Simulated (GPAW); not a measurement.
# Core-hole calculation of the S K edge in zinc-blende (ZnS)₁₋ₓ(CdS)ₓ at x = 0.25, part 3 of 3

What does the S K edge look like in zinc-blende (ZnS)₁₋ₓ(CdS)ₓ at x = 0.25?

GPAW 26.7.0; X-ray absorption from dipole matrix elements to empty bands, plane-wave PAW LDA.

So far. Step 5 (Spectrum with XCH, S atom 4): Main maxima below 24 eV (height): 2.8 eV (1.89), 4.1 eV (1.70), 6.3 eV (1.78) and 14.8 eV (1.17). A K edge sees empty p states on the absorber. Step 5 (Spectrum with XCH, S atom 4): The total-energy difference is 2474.97 eV. One term is added: -16.82 eV, since the hole is spin-paired here and a spin-polarised one costs that much less in the free atom (computed apart). The photon energy is then 2458.15 eV.

### Step 7. Spectrum with XCH, Zn atom 11

The holes are 7.8 Å apart. The excited electron is kept in the cell, where it fills the lowest empty states and screens the hole. After the field has converged, empty bands are computed with the density fixed and the dipole matrix elements are summed.

The absorber has 2 S at 2.35 Å and 2 S at 2.39 Å (tetrahedral).

The input, xas.py:

```python
import numpy as np
from ase import Atoms
from ase.parallel import parprint, paropen
from gpaw import GPAW, PW, FermiDirac, Mixer, MixerDif, setup_paths
from gpaw.test import gen
setup_paths.insert(0, '.')
gen('Zn', name='fch1s', xcname='LDA', corehole=(1, 0, 1), write_xml=True)
from gpaw.mpi import world
world.barrier()

atoms = Atoms('CdSZnSCdSZnSZnSZnSZnSZnS',
    cell=[[0, 5.5125, 5.5125],
     [5.5125, 0, 5.5125],
     [5.5125, 5.5125, 0]],
    scaled_positions=[[0.0000269, 0.0009759, 0.9995286],
     [0.1388697, 0.1139651, 0.136737],
     [0.9991145, 0.9992692, 0.4992219],
     [0.1290148, 0.1299318, 0.607857],
     [0.9971581, 0.5033636, 0.9991014],
     [0.137167, 0.6118285, 0.1393165],
     [0.9979326, 0.4981409, 0.5024405],
     [0.1291725, 0.6307994, 0.6073201],
     [0.501873, 0.0006515, 0.0003755],
     [0.6078897, 0.1311021, 0.1319404],
     [0.4980024, 0.0004773, 0.501652],
     [0.6246624, 0.1248047, 0.6257801],
     [0.5000562, 0.4996435, 0.0006193],
     [0.6056599, 0.6320821, 0.1315044],
     [0.498466, 0.4998934, 0.5008627],
     [0.6236076, 0.6246882, 0.6265109]],
    pbc=True)
atoms.calc = calc = GPAW(legacy_gpaw=True, mode=PW(400, force_complex_dtype=True), xc='LDA', setups={10: 'fch1s'},
    kpts={'size': (3, 3, 3), 'gamma': True}, occupations=FermiDirac(0.04),
    charge=-1, mixer=Mixer(0.1, 5, 50), maxiter=150,
    convergence={'density': 0.0001, 'eigenstates': 1e-6}, txt='scf.txt')
energy = atoms.get_potential_energy() + calc.get_reference_energy()
ef = calc.get_fermi_level()
out = dict(energy=energy, fermi=ef, forces=atoms.get_forces().tolist())
parprint(f'all-electron energy {energy:.4f} eV, Fermi level {ef:.4f} eV')
ev = np.array([[calc.get_eigenvalues(k, s) for k in range(len(calc.get_ibz_k_points()))] for s in range(calc.get_number_of_spins())])
out['homo'], out['lumo'], out['counts'] = ev[ev < ef].max(), ev[ev > ef].min(), sorted(set((ev < ef).sum((0, 2)).tolist()))
out['filled'] = (ev[:, 0] < ef).sum(1).tolist()

from ase.units import Ha
from gpaw.xas import dipole_matrix_elements
nb = int(calc.get_number_of_electrons() / 2) + 172
top, nb = nb, nb + 8 + nb // 12
nscf = calc.fixed_density(kpts={'size': (4, 4, 4), 'gamma': True}, nbands=nb,
    convergence={'bands': top, 'eigenstates': 5e-3}, maxiter=60, txt='nscf.txt')
cell = atoms.cell.array
ops = [cell.T @ U.T @ np.linalg.inv(cell.T) for U in nscf.wfs.kd.symmetry.op_scc]
filled = [72]  # bands filled in the ground state, by spin
E = np.arange(-6, 30, 0.1)
fwhm = np.interp(E, [4, 25], [1.67, 3.5])
Y, X, zero, highest = 0, 0, 1e9, 1e9
for spin in range(nscf.get_number_of_spins()):
    wfs = nscf.wfs
    mine = wfs.bd.get_slice()  # this rank's bands
    A = dipole_matrix_elements(wfs.setups[10])
    eps = np.zeros((wfs.kd.nibzkpts, nb))
    d = np.zeros((3, A.shape[1], wfs.kd.nibzkpts, nb), complex)
    for kpt in wfs.kpt_u:
        if kpt.s == spin and 10 in kpt.P_ani:
            eps[kpt.k, mine] = kpt.eps_n * Ha
            d[:, :, kpt.k, mine] = (kpt.weight * wfs.nspins / 2) ** 0.5 * np.inner(A, kpt.P_ani[10])
    world.sum(eps)
    world.sum(d)
    T = np.einsum('amkn,bmkn->abkn', d, d.conj()).real
    T = sum(np.einsum('ai,ijkn,bj->abkn', R, T, R) for R in ops) / len(ops)
    empty = np.ones_like(eps, bool) & (np.arange(nb) >= filled[spin])
    zero, highest = min(zero, eps[empty].min()), min(highest, eps[:, top - 1].min())
    lines = [(eps, T, empty)] if spin == 0 else lines + [(eps, T, empty)]
for eps, T, empty in lines:
    f = np.einsum('aakn->akn', T).reshape(3, -1)
    x = eps.ravel() - zero
    w = np.interp(x, E, fwhm) / 2.35482
    g = np.exp(-0.5 * ((E[:, None] - x) / w) ** 2) / (w * (2 * np.pi) ** 0.5)
    Y = Y + (f * empty.ravel()) @ g.T
    X = X + (f * ~empty.ravel()) @ g.T
out.update(E=E.round(2).tolist(), xas=Y.tolist(), xes=X.tolist(), zero=zero, valid=highest - zero, nk=len(eps), nb=nb)
for i in range(0, len(E), 10):
    parprint(f'{E[i]:7.2f}', *(f'{v:10.3e}' for v in Y[:, i]))
import json
with paropen('out.json', 'w') as f:
    json.dump(out, f)
```

Launch:

```sh
OMP_NUM_THREADS=1 mpirun -n 4 gpaw python xas.py
```

Numbers of over 12 decimals in the logs are rounded to 6 here.

Log:

```text
Input parameters:
  charge: -1
  convergence: {density: 0.0001,
                eigenstates: 1e-06}
  kpts: {gamma: True,
         size: (3, 3, 3)}
  maxiter: 150
  mixer: {backend: pulay,
          beta: 0.1,
          method: separate,
          nmaxold: 5,
          weight: 50}
  mode: {ecut: 400.0,
         force_complex_dtype: True,
         name: pw}
  occupations: {fixmagmom: False,
[...]
*d    :    -0.035193
--------------------------------

Diagonalizing with gridspacing h=0.050

state   all-electron     PAW
-------------------------------
4s:      -0.603317    -0.603615
4p:      -0.343743    -0.343956
3d:      -1.035193    -1.035651
*f:                   -0.018332
-------------------------------
all-electron energy -673786.7676 eV, Fermi level 6.2065 eV
[...]
28.00  1.792e-07  1.817e-07  1.779e-07
  29.00  1.695e-07  1.749e-07  1.678e-07
[key lines of the parts left out:]
Converged after 15 iterations.
Dipole moment: (-21.566498, -18.178155, -21.011429) |e|*Ang
Free energy:    -70.434017
Fermi level: 6.20646
```

Wall time 5.8 min (4 MPI ranks of Arm Neoverse V2, shared host); peak memory 0.78 GiB.

The Zn K spectrum, Zn atom 11, excited-electron core hole (neutral cell) (energy from the bottom of the conduction band, which holds the excited electron; intensity scaled to a mean of 1 over the first 20 eV):

```tsv
E (eV)	isotropic	ε ∥ x	ε ∥ y
-2.0	0.00	0.00	0.00
-1.4	0.00	0.00	0.00
-0.8	0.00	0.00	0.00
-0.2	0.01	0.01	0.01
0.4	0.05	0.05	0.04
1.0	0.16	0.18	0.14
1.6	0.39	0.43	0.32
2.2	0.71	0.78	0.60
2.8	0.98	1.06	0.85
3.4	1.18	1.24	1.07
4.0	1.52	1.54	1.47
4.6	1.94	1.92	1.98
5.2	2.03	1.98	2.11
5.8	1.65	1.61	1.73
6.4	1.17	1.15	1.23
7.0	0.92	0.89	0.95
7.6	0.90	0.88	0.91
8.2	0.99	0.98	0.99
8.8	1.02	1.02	1.03
9.4	0.96	0.95	0.97
10.0	0.88	0.86	0.91
10.6	0.88	0.87	0.92
11.2	0.96	0.95	0.98
11.8	1.03	1.03	1.03
12.4	1.05	1.06	1.04
13.0	1.03	1.04	1.01
13.6	1.01	1.01	0.99
14.2	0.99	0.99	0.98
14.8	0.98	0.98	0.98
15.4	0.99	0.99	0.98
16.0	1.00	1.00	1.00
16.6	1.01	1.01	1.00
17.2	1.01	1.01	1.00
17.8	0.98	0.99	0.97
18.4	0.94	0.94	0.93
19.0	0.88	0.88	0.89
19.6	0.83	0.82	0.84
20.2	0.78	0.77	0.80
20.8	0.76	0.74	0.78
21.4	0.76	0.74	0.78
22.0	0.77	0.76	0.80
22.6	0.80	0.79	0.82
23.2	0.82	0.81	0.83
23.8	0.83	0.83	0.83
24.4	0.84	0.85	0.83
25.0	0.86	0.87	0.85
25.6	0.90	0.91	0.88
26.2	0.95	0.95	0.93
26.8	0.99	1.00	0.99
27.4	1.03	1.03	1.03
28.0	1.03	1.03	1.05
```

Main maxima below 27 eV (height): 5.0 eV (2.05), 8.6 eV (1.03) and 12.4 eV (1.05). 

The total-energy difference is 9673.19 eV. One term is added: -30.82 eV, since the hole is spin-paired here and a spin-polarised one costs that much less in the free atom (computed apart). The photon energy is then 9642.37 eV. The tabulated edge of the element is 9659 eV. The functional leaves an error in such absolute values: in the free atom LDA prices this hole 19.1 eV below PBE (computed apart), and PBE is itself good to a few eV.

### Step 8. Results

| Property | Result |
| --- | --- |
| absorber and edge | S K, atom 4 of the ground-state input (counted from 1) |
| surroundings | 3 Zn at 2.35 Å and 1 Cd at 2.49 Å (distorted tetrahedral) |
| highest intensity below 16 eV | 2.8 eV above the zero, height 1.89 |
| photon energy of the zero, with the added terms | 2458.1 eV (raw 2475.0 eV; LDA puts this hole about 9 eV below PBE, itself good to a few eV) |

What this shows: The S K edge of atom 4, with 3 Zn at 2.35 Å and 1 Cd at 2.49 Å (distorted tetrahedral), has its highest intensity of the first 16 eV at 2.8 eV above the zero, near 2461 eV in photon energy (LDA puts this hole about 9 eV below PBE, itself good to a few eV), 1.9 times the mean level of the first 20 eV (Gaussian full width 0.9 eV up to 4 eV, rising linearly to 3.5 eV at 25 eV). The mesh is coarse (0.25 Å⁻¹ between points), so small maxima may be mesh ripples. Lifetime broadening is put in by hand, and intensities beyond about 20 eV depend on it and on the partial waves; weight that the partial waves miss at high energy is lost.

[Banner, clock and machine lines of the logs are left out without a mark of their own.]

[Logs are printed without paths, hosts, clocks, repeated set-up lines and the standing remarks that a program may print on its own settings, such as how far it seeks lower states.]

[Hosts, paths, dates, database ids (printed as entryN), source tags and the programs' standing remarks are cut or masked in the printed files.]

[Lists of maxima count a maximum above −3 eV only where it reaches 4 % of the highest in the window and stands out from its surroundings by 2 % of it (1.5 % where it reaches 55 %); shoulders and weaker maxima are passed over, and of the rest the first, up to two pre-edge ones and the few strongest are named.]
